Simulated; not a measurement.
# Metal on semiconductor: SiC/Be2C/Cd, part 6 of 6

Is SiC/Be2C/Cd a contact for electrons or for holes? The semiconductor is SiC zinc blende(111), undoped, with its far face capped by hydrogen, and the metal is Cd hcp(0001), with Be2C fluorite(111) between them (whole trilayers). After relaxation the nearest pair at the metal is Cd–Be at 3.55 Å, at a slant, too long for a bond. The common net has a side of 3.097 Å, which strains the semiconductor by +0.0 %, the layer between by +1.1 % and the metal by +2.2 %, against typed lattice constants near PBE's. The first steps treat the bulk crystals alone.

PBE DFT, plane waves, PAW files (the session's first sound run).

So far. Step 7 (T(E) from the semiconductor into the metal, atomic …): The semiconductor's channels close between -1.00 and +0.45 eV. In the worse lead the potential repeats within 17 meV, which the program lets pass. At one or more of this run's solves the program warned of density in the dipole ramp over its bound, where dipole, forces and levels can be off.

### 9. The first cell with another functional

This step: LDA DFT, plane waves, PAW files; ballistic transmission by layer matching between semi-infinite leads.

System of this step: SiC/Be2C/Cd. The cell holds 33 atoms: 9 C, 7 Si, 4 Be, 12 Cd and 1 H. Cell: a = 3.097 Å, b = 3.097 Å, c = 71.131 Å, α = 90.0°, β = 90.0°, γ = 120.0°. Regions: left electrode, 14 atoms (7 C and 7 Si); barrier, 6 atoms (4 Be and 2 C); right electrode, 12 atoms (12 Cd). Vacuum lies along c.

The first cell is run again with another functional of like gap, which tests the alignment more than the gap.

input.yaml

```yaml
crystal:
  lattice:
    - [3.097, 0.0, 0.0]
    - [-1.5485, 2.6820806755, 0.0]
    - [0.0, 0.0, 71.1311601046]
  atoms:
    - { symbol: C, position: [0.66666667, 0.33333333, 0.1138741444] }
    - { symbol: Si, position: [0.0, 0.0, 0.1227606765] }
    - { symbol: C, position: [0.0, 0.0, 0.1494235777] }
    - { symbol: Si, position: [0.33333333, 0.66666667, 0.1583101098] }
    - { symbol: C, position: [0.33333333, 0.66666667, 0.184973011] }
    - { symbol: Si, position: [0.66666667, 0.33333333, 0.1938595431] }
    - { symbol: C, position: [0.66666667, 0.33333333, 0.2205224443] }
    - { symbol: Si, position: [0.0, 0.0, 0.2294089764] }
    - { symbol: C, position: [0.0, 0.0, 0.2560718776] }
    - { symbol: Si, position: [0.33333333, 0.66666667, 0.2649584097] }
    - { symbol: C, position: [0.33333333, 0.66666667, 0.2916213109] }
    - { symbol: Si, position: [0.66666667, 0.33333333, 0.3005078429] }
    - { symbol: C, position: [0.66666667, 0.33333333, 0.327299781] }
    - { symbol: Si, position: [0.0, 0.0, 0.3359032985] }
    - { symbol: Be, position: [0.33333333, 0.66666667, 0.3689880752] }
    - { symbol: C, position: [0.66666667, 0.33333333, 0.3768727636] }
    - { symbol: Be, position: [0.0, 0.0, 0.3851327806] }
    - { symbol: Be, position: [0.66666667, 0.33333333, 0.4035815751] }
    - { symbol: C, position: [0.0, 0.0, 0.4121467814] }
    - { symbol: Be, position: [0.33333333, 0.66666667, 0.4192443162] }
    - { symbol: Cd, position: [0.66666667, 0.33333333, 0.4622800905] }
    - { symbol: Cd, position: [0.0, 0.0, 0.5015403481] }
    - { symbol: Cd, position: [0.66666667, 0.33333333, 0.5383478041] }
    - { symbol: Cd, position: [0.0, 0.0, 0.5787080754] }
    - { symbol: Cd, position: [0.66666667, 0.33333333, 0.6190683467] }
    - { symbol: Cd, position: [0.0, 0.0, 0.6594286179] }
    - { symbol: Cd, position: [0.66666667, 0.33333333, 0.6997888892] }
    - { symbol: Cd, position: [0.0, 0.0, 0.7401491605] }
    - { symbol: Cd, position: [0.66666667, 0.33333333, 0.7805094317] }
    - { symbol: Cd, position: [0.0, 0.0, 0.820869703] }
    - { symbol: Cd, position: [0.66666667, 0.33333333, 0.8612299743] }
    - { symbol: Cd, position: [0.0, 0.0, 0.9015902455] }
    - { symbol: H, position: [0.66666667, 0.33333333, 0.0984097545] }
kpoints:
  mp_grid: { grid: [12, 12, 1] }
scf:
  occupations: { method: fermi_dirac, width: 0.1 }
  max_iter: 150
hamiltonian:
  xc: lda
efield:
  axis: 3
  dipole_correction: true
output:
  transmission:
    kmesh: [18, 18]
    e_range: [-2.5, 2.5]
    de: 0.05
    leads: [[5, 7], [26, 28]]
  dos: { projected: true, e_range: [-6, 5], de: 0.05 }
  write_potential: true
  write_density: true
  volumetric_format: npy
```

On the command line:

```console
dft run input.yaml --threads 4 --pin off --max-ram 16384MiB --backend cpu --events-out ev --progress --plain --runs-dir out
```

Numbers of over 12 decimals in the logs are rounded to 6 here.

The log of the run:

```text
[...]
Crystal: 33 atoms, lattice volume = 590.844 Å³
Basis set: ecut = 420 eV, 11469 PW (Γ)
Bands: 190, of which v1, the nominal top of the filled ones, is band 157 counted from 1 (156 counted from 0)
Symmetry: 6 space group operations
[...]
k-points: 19 of 144 (time reversal used)
[...]
SCF iter   1: F=—  HF=-104231.792857 eV  |F-HF|=—  |Δ(HF+E_count)|=         —  Δρ=8.46e-3  dr2=1.09e1  ethr=1.77e-3  p=-0.068 e·Å  D=-2.07e-2 V/Å  ΔV_dip=1.47 eV  dr2_dipole=8.99e0  V_vac-E_F(+/−)=3.90/2.47 eV  ⟨swp⟩=7.5  Hψ=15395  notcnv=0  defer=172
[...]
SCF iter  18: F=-104231.607081 eV  HF=-104231.607081 eV  |F-HF|=4.09e-8  |Δ(HF+E_count)|=   1.11e-8  Δρ=1.62e-6  dr2=4.23e-8  ethr=3.19e-11  p=-0.033 e·Å  D=-1.02e-2 V/Å  ΔV_dip=0.72 eV  dr2_dipole=7.13e-9  V_vac-E_F(+/−)=4.12/3.43 eV  ⟨swp⟩=15.8  Hψ=14035  notcnv=0
[...]
SCF 1 converged in 18 iterations: F = -104231.607081 eV  dr2 = 4.23e-8
[...]
transmission: 208 of 2072 steps passed
transmission: 416 of 2072 steps passed
[...]
transmission: 2072 of 2072 steps passed
[...]
SCF converged after 18 iterations
Free energy (F): -104231.607081 eV
[...]
Internal energy: -104231.412468 eV  (E = F + TS)
E sigma→0 (E₀):  -104231.509774 eV
Entropy (-TS):   -0.194613 eV (-5.897 meV/atom)
Fermi energy:    8.455646 eV
Dipole field:    D = -0.010109 V/Å  (p = -0.033007 e·Å, saw-weighted, corrected)
Work function:   Φ+ = 4.1172 eV (in doubt: plateau slope 2.7e-1 eV/Å)   Φ− = 3.4336 eV
[...]
--- Band table (eV; the first three rows and the last of 19) ---
  k-point 0: bands = [... 153 lower, 7.4932, 7.5593, 7.5593, 7.9866, 8.4095, 8.4095, 8.9132, 9.5296, ... 29 higher]
  k-point 1: bands = [... 153 lower, 7.3168, 7.3569, 7.4878, 7.9097, 8.1499, 8.2239, 9.0508, 9.5797, ... 29 higher]
  k-point 2: bands = [... 153 lower, 7.0743, 7.1883, 7.2720, 7.7177, 7.8138, 8.6192, 9.3342, 9.7353, ... 29 higher]
  k-point 18: bands = [... 153 lower, 8.8105, 8.9357, 8.9633, 8.9703, 9.1228, 9.3117, 9.3149, 9.3766, ... 29 higher]
--- Transmission ---
  basis      : 73 plane waves across, 56 finite elements along
  points     : 37, standing for a mesh of 18 x 18
[...]
channels       : 0.000000e0 a spin
[...]
slowest decay  : 0.1608 /Å at (0.5000, 0.0000)
[...]
channels       : 7.932099e-1 a spin
[...]
slowest decay  : 0.0443 /Å at (0.3889, 0.2222)
  junction   : crystal 0 to crystal 1, 16.95 to 48.34 Å
    transmission   : 0.000000e0 a spin
[...]
```

Wall time 6.7 min (4 threads of Arm Neoverse N1, shared host); peak memory 3.7 GiB; 26 min of CPU time.

Numbers from this step:

```
free energy                      : -104231.6071 eV
Fermi energy                     : 8.456 eV
channels of the upper lead       : 0.7932
potential step in the lower lead : 17.5 meV
potential step in the upper lead : 13.8 meV
```

One spin. Table of transmission, zone mean by energy, zero at the Fermi level:

energy (eV), transmission, zone mean and a bar:
```
   -2.400      0.147 ##############################
   -2.200      0.122 #########################
   -2.150      0.131 ###########################
   -2.000      0.082 #################
   -1.800      0.103 #####################
   -1.750      0.104 #####################
   -1.600      0.097 ####################
   -1.400      0.059 ############
   -1.200      0.048 ##########
   -1.000      0.007 #
   -0.800      0.000 
   -0.600      0.000 
   -0.400      0.000 
   -0.200      0.000 
    0.000      0.000 
    0.200      0.000 
    0.400      0.000 
    0.600      0.001 
    0.800      0.002 
    1.000      0.004 #
    1.200      0.007 #
    1.400      0.014 ###
    1.600      0.022 ####
    1.800      0.030 ######
    2.000      0.042 #########
    2.200      0.049 ##########
    2.400      0.076 ###############
    2.450      0.077 ################
```

One spin. The open channels, zone mean by energy, zero at the Fermi level:

| energy (eV) | lower lead | upper lead |
| --- | --- | --- |
| -2.50 | 1.52 | 0.707 |
| -2.35 | 1.41 | 0.762 |
| -2.25 | 1.35 | 0.725 |
| -2.10 | 1.24 | 0.790 |
| -1.95 | 0.972 | 0.762 |
| -1.80 | 0.769 | 0.781 |
| -1.70 | 0.676 | 0.799 |
| -1.55 | 0.565 | 0.799 |
| -1.40 | 0.435 | 0.744 |
| -1.30 | 0.306 | 0.707 |
| -1.15 | 0.157 | 0.836 |
| -1.00 | 0.0648 | 0.762 |
| -0.90 | 0 | 0.707 |
| -0.75 | 0 | 0.744 |
| -0.60 | 0 | 0.762 |
| -0.45 | 0 | 0.651 |
| -0.35 | 0 | 0.614 |
| -0.20 | 0 | 0.664 |
| -0.05 | 0 | 0.682 |
| 0.00 | 0 | 0.793 |
| 0.05 | 0 | 0.793 |
| 0.20 | 0 | 0.904 |
| 0.35 | 0 | 0.978 |
| 0.45 | 0.00926 | 0.985 |
| 0.60 | 0.0278 | 0.966 |
| 0.75 | 0.0648 | 1.08 |
| 0.90 | 0.120 | 1.08 |
| 1.00 | 0.139 | 1.08 |
| 1.15 | 0.176 | 1.06 |
| 1.30 | 0.176 | 1.13 |
| 1.40 | 0.213 | 1.17 |
| 1.55 | 0.306 | 1.13 |
| 1.70 | 0.343 | 1.17 |
| 1.80 | 0.343 | 1.25 |
| 1.95 | 0.361 | 1.20 |
| 2.10 | 0.472 | 1.18 |
| 2.25 | 0.528 | 1.29 |
| 2.35 | 0.602 | 1.27 |
| 2.50 | 0.602 | 1.38 |

Projected DOS an atom over height of the atomic layer and energy from the Fermi level. Layers: H C Si C Si C Si C Si C Si C Si C Si Be C Be Be C Be Cd Cd Cd Cd Cd Cd Cd Cd Cd Cd Cd Cd; projections on atoms miss part of the total, and the computed bands can run out at the top of the range; a column is the mean of 3 neighbouring layers, the last of those left over.

Ten even steps from '_' (0.000 states/eV) to '@' (0.640 states/eV), each cell a mean:
```
====++====__..________
==========__..________
--==++====____________
--::::::--____________
..::::::--____________
__......--____........
__........____........
________..____..::::::
________::____::::::::
________--____::::::::
________==............
________::::::::::::::
::::..::..====::::::--
--**==++::++++--------
==@@**%%======--------
++@@**@@++====------==
++@@##@@**++++========
++@@##@@##====--------
++%%**%%##====--------
++**++****::------==--
==++++++**====::----::
**++==**++====::::::--
```
Columns: height of the atomic layer (Å) from 7.94 to 61.3 (not evenly spaced); rows upwards: energy from the Fermi level (eV) from -6 to 5.

The semiconductor's channels close between -0.95 and +0.40 eV. In the worse lead the potential repeats within 18 meV, which the program lets pass. At one or more of this run's solves the program warned of density in the dipole ramp over its bound, where dipole, forces and levels can be off.

### 10. A check of the settings: output.transmission.temperature = 150.0

This step: PBE DFT, plane waves, PAW files; ballistic transmission by layer matching between semi-infinite leads; changed: output.transmission.temperature = 150.0.

It is meant to test how the leads' temperature enters. Where the input is shown as a difference, that is against the step before, not the twin.

input.yaml: that of step 9 with these lines changed.

```diff
@@ -45,3 +45,3 @@
 hamiltonian:
-  xc: lda
+  xc: pbe
 efield:
@@ -55,2 +55,3 @@
     leads: [[5, 7], [26, 28]]
+    temperature: 150.0
   dos: { projected: true, e_range: [-6, 5], de: 0.05 }
```

The log of the run:

```text
[...]
Crystal: 33 atoms, lattice volume = 590.844 Å³
Basis set: ecut = 420 eV, 11469 PW (Γ)
Bands: 190, of which v1, the nominal top of the filled ones, is band 157 counted from 1 (156 counted from 0)
Symmetry: 6 space group operations
[...]
k-points: 19 of 144 (time reversal used)
[...]
SCF iter   1: F=—  HF=-106151.005134 eV  |F-HF|=—  |Δ(HF+E_count)|=         —  Δρ=3.50e-3  dr2=3.37e0  ethr=1.77e-3  p=-0.068 e·Å  D=-2.07e-2 V/Å  ΔV_dip=1.47 eV  dr2_dipole=6.85e-1  V_vac-E_F(+/−)=3.53/2.09 eV  ⟨swp⟩=7.2  Hψ=15174  notcnv=0  defer=181
[...]
SCF iter  13: F=-106150.931628 eV  HF=-106150.931628 eV  |F-HF|=1.23e-7  |Δ(HF+E_count)|=   7.52e-9  Δρ=1.77e-6  dr2=9.95e-8  ethr=3.19e-11  p=-0.026 e·Å  D=-7.84e-3 V/Å  ΔV_dip=0.56 eV  dr2_dipole=3.57e-8  V_vac-E_F(+/−)=3.77/3.25 eV  ⟨swp⟩=15.9  Hψ=13925  notcnv=0
[...]
SCF 1 converged in 13 iterations: F = -106150.931628 eV  dr2 = 9.95e-8
[...]
transmission: 208 of 2072 steps passed
transmission: 416 of 2072 steps passed
[...]
transmission: 2072 of 2072 steps passed
[...]
SCF converged after 13 iterations
Free energy (F): -106150.931628 eV
[...]
Internal energy: -106150.738355 eV  (E = F + TS)
E sigma→0 (E₀):  -106150.834991 eV
Entropy (-TS):   -0.193272 eV (-5.857 meV/atom)
Fermi energy:    8.799928 eV
Dipole field:    D = -0.007695 V/Å  (p = -0.025125 e·Å, saw-weighted, corrected)
Work function:   Φ+ = 3.7590 eV (in doubt: plateau slope 2.9e-1 eV/Å)   Φ− = 3.2511 eV
[...]
--- Band table (eV; the first three rows and the last of 19) ---
  k-point 0: bands = [... 153 lower, 7.8286, 7.8870, 7.8870, 8.3075, 8.7408, 8.7408, 9.2367, 9.8541, ... 29 higher]
  k-point 1: bands = [... 153 lower, 7.6389, 7.6739, 7.8134, 8.2313, 8.4713, 8.5571, 9.3753, 9.9070, ... 29 higher]
  k-point 2: bands = [... 153 lower, 7.3989, 7.4952, 7.5955, 8.0547, 8.1252, 8.9394, 9.6657, 10.0619, ... 29 higher]
  k-point 18: bands = [... 153 lower, 9.0909, 9.2139, 9.3298, 9.3347, 9.4018, 9.6576, 9.6848, 9.6895, ... 29 higher]
--- Transmission ---
  basis      : 73 plane waves across, 56 finite elements along
  points     : 37, standing for a mesh of 18 x 18
[...]
channels       : 0.000000e0 a spin
[...]
slowest decay  : 0.1636 /Å at (0.5000, 0.0000)
[...]
channels       : 7.561728e-1 a spin
[...]
slowest decay  : 0.0274 /Å at (0.4444, 0.0000)
  junction   : crystal 0 to crystal 1, 16.95 to 48.34 Å
    transmission   : 0.000000e0 a spin
[...]
```

Elapsed: 6.1 min, on 4 threads; peak memory 3.7 GiB; 24 min of CPU time.

Numbers from this step:

```
free energy                      : -106150.9316 eV
Fermi energy                     : 8.800 eV
channels of the upper lead       : 0.7562
potential step in the lower lead : 16.8 meV
potential step in the upper lead : 14.8 meV
```

One spin. Transmission, zone mean against energy, zero at the Fermi level:

```csv
energy (eV),"transmission, zone mean"
-2.50,0.121
-2.45,0.164
-2.35,0.106
-2.25,0.121
-2.15,0.137
-2.10,0.104
-1.95,0.0918
-1.90,0.129
-1.80,0.108
-1.70,0.105
-1.55,0.0877
-1.40,0.0641
-1.30,0.0591
-1.15,0.0428
-1.00,0.00305
-0.90,0
-0.75,0
-0.60,0
-0.45,0
-0.35,0
-0.20,0
-0.05,0
0.00,0
0.05,0
0.20,0
0.35,0
0.45,1.2e-4
0.60,9.2e-4
0.75,0.00232
0.90,0.00324
1.00,0.00361
1.15,0.00645
1.30,0.0103
1.40,0.0149
1.55,0.0197
1.70,0.0297
1.80,0.0323
1.95,0.0412
2.10,0.0470
2.25,0.0558
2.35,0.0665
2.45,0.0772
2.50,0.0709
```

One spin. The open channels, zone mean by energy, zero at the Fermi level:

| energy (eV) | lower lead | upper lead |
| --- | --- | --- |
| -2.400 | 1.41 | 0.781 |
| -2.200 | 1.32 | 0.744 |
| -2.000 | 1.05 | 0.790 |
| -1.800 | 0.75 | 0.781 |
| -1.600 | 0.583 | 0.799 |
| -1.400 | 0.398 | 0.762 |
| -1.200 | 0.213 | 0.818 |
| -1.000 | 0.0648 | 0.762 |
| -0.800 | 0 | 0.781 |
| -0.600 | 0 | 0.762 |
| -0.400 | 0 | 0.688 |
| -0.200 | 0 | 0.664 |
| 0.000 | 0 | 0.756 |
| 0.200 | 0 | 0.904 |
| 0.400 | 0 | 0.910 |
| 0.600 | 0.0278 | 0.855 |
| 0.800 | 0.0648 | 1.11 |
| 1.000 | 0.120 | 1.06 |
| 1.200 | 0.176 | 1.13 |
| 1.400 | 0.213 | 1.17 |
| 1.600 | 0.306 | 1.13 |
| 1.800 | 0.343 | 1.30 |
| 2.000 | 0.398 | 1.23 |
| 2.200 | 0.528 | 1.29 |
| 2.400 | 0.602 | 1.35 |

Projected DOS an atom over height of the atomic layer and energy from the Fermi level. Layers: H C Si C Si C Si C Si C Si C Si C Si Be C Be Be C Be Cd Cd Cd Cd Cd Cd Cd Cd Cd Cd Cd Cd; projections on atoms miss part of the total, and the computed bands can run out at the top of the range; a column is the mean of 3 neighbouring layers, the last of those left over.

Ten even steps from '0' (0.000 states/eV) to '9' (0.643 states/eV), each cell a mean:
```
44544010000
44444010000
34544000000
22223000000
22223000000
01113001111
01111001111
00001002222
00002002222
00002002222
00004111111
00002222222
22121442222
36452553333
49684443333
59695443334
59796554444
59797443333
48687443333
56566333343
45566442232
65454442223
```
Columns: height of the atomic layer (Å) from 7.94 to 61.3 (not evenly spaced); rows upwards: energy from the Fermi level (eV) from -6 to 5.

The temperature enters the conductance and not T(E) itself. No conductance was computed here for it to change. At one or more of this run's solves the program warned of density in the dipole ramp over its bound, where dipole, forces and levels can be off.

### 11. What came out

```yaml
valence_edge_of_the_semiconductor_lead_against_the_fermi_level_6_planes: -1.00 eV
conduction_edge_of_the_semiconductor_lead_against_the_fermi_level_6_planes: +0.45 eV
valence_edge_of_the_semiconductor_lead_against_the_fermi_level_9_planes: -1.00 eV
conduction_edge_of_the_semiconductor_lead_against_the_fermi_level_9_planes: +0.45 eV
valence_edge_of_the_semiconductor_lead_against_the_fermi_level_12_planes: -1.00 eV
conduction_edge_of_the_semiconductor_lead_against_the_fermi_level_12_planes: +0.45 eV
valence_edge_of_the_semiconductor_lead_against_the_fermi_level_lda: -0.95 eV
conduction_edge_of_the_semiconductor_lead_against_the_fermi_level_lda: +0.40 eV
```

In words: The metal's Fermi level lies in the gap of the semiconductor, 0.45 eV under the first conduction channel and 1.00 eV over the last valence one, as read in the lead, away from the contact; bands can bend on the way there. The edges are read from the typed mesh and energy grid, to 0.05 eV at best. Adding 6 atomic planes to the layer under the metal moves the conduction edge by +0.00 eV, about one grid step or less. LDA moves the edges to -0.95 and +0.40 eV, 1.35 eV apart on the grid against 1.45 eV. The semiconductor is undoped and only a few nanometres thick, with its far face capped by hydrogen. A semilocal functional narrows gaps, and the two barriers add up to the gap, so their sum is too small. No spin-orbit coupling, phonons, disorder or image charges enter; the interfaces are ordered, one cell wide and lattice-matched by strain. Semilocal gaps are too small, which can bring a band edge of the barrier nearer to the Fermi level than it is.

[Logs are printed without paths, hosts, clocks, repeated set-up lines and the standing remarks that a program may print on its own settings, such as how far it seeks lower states.]

[Hosts, paths, dates, database ids (printed as entryN), source tags and the programs' standing remarks are cut or masked in the printed files.]
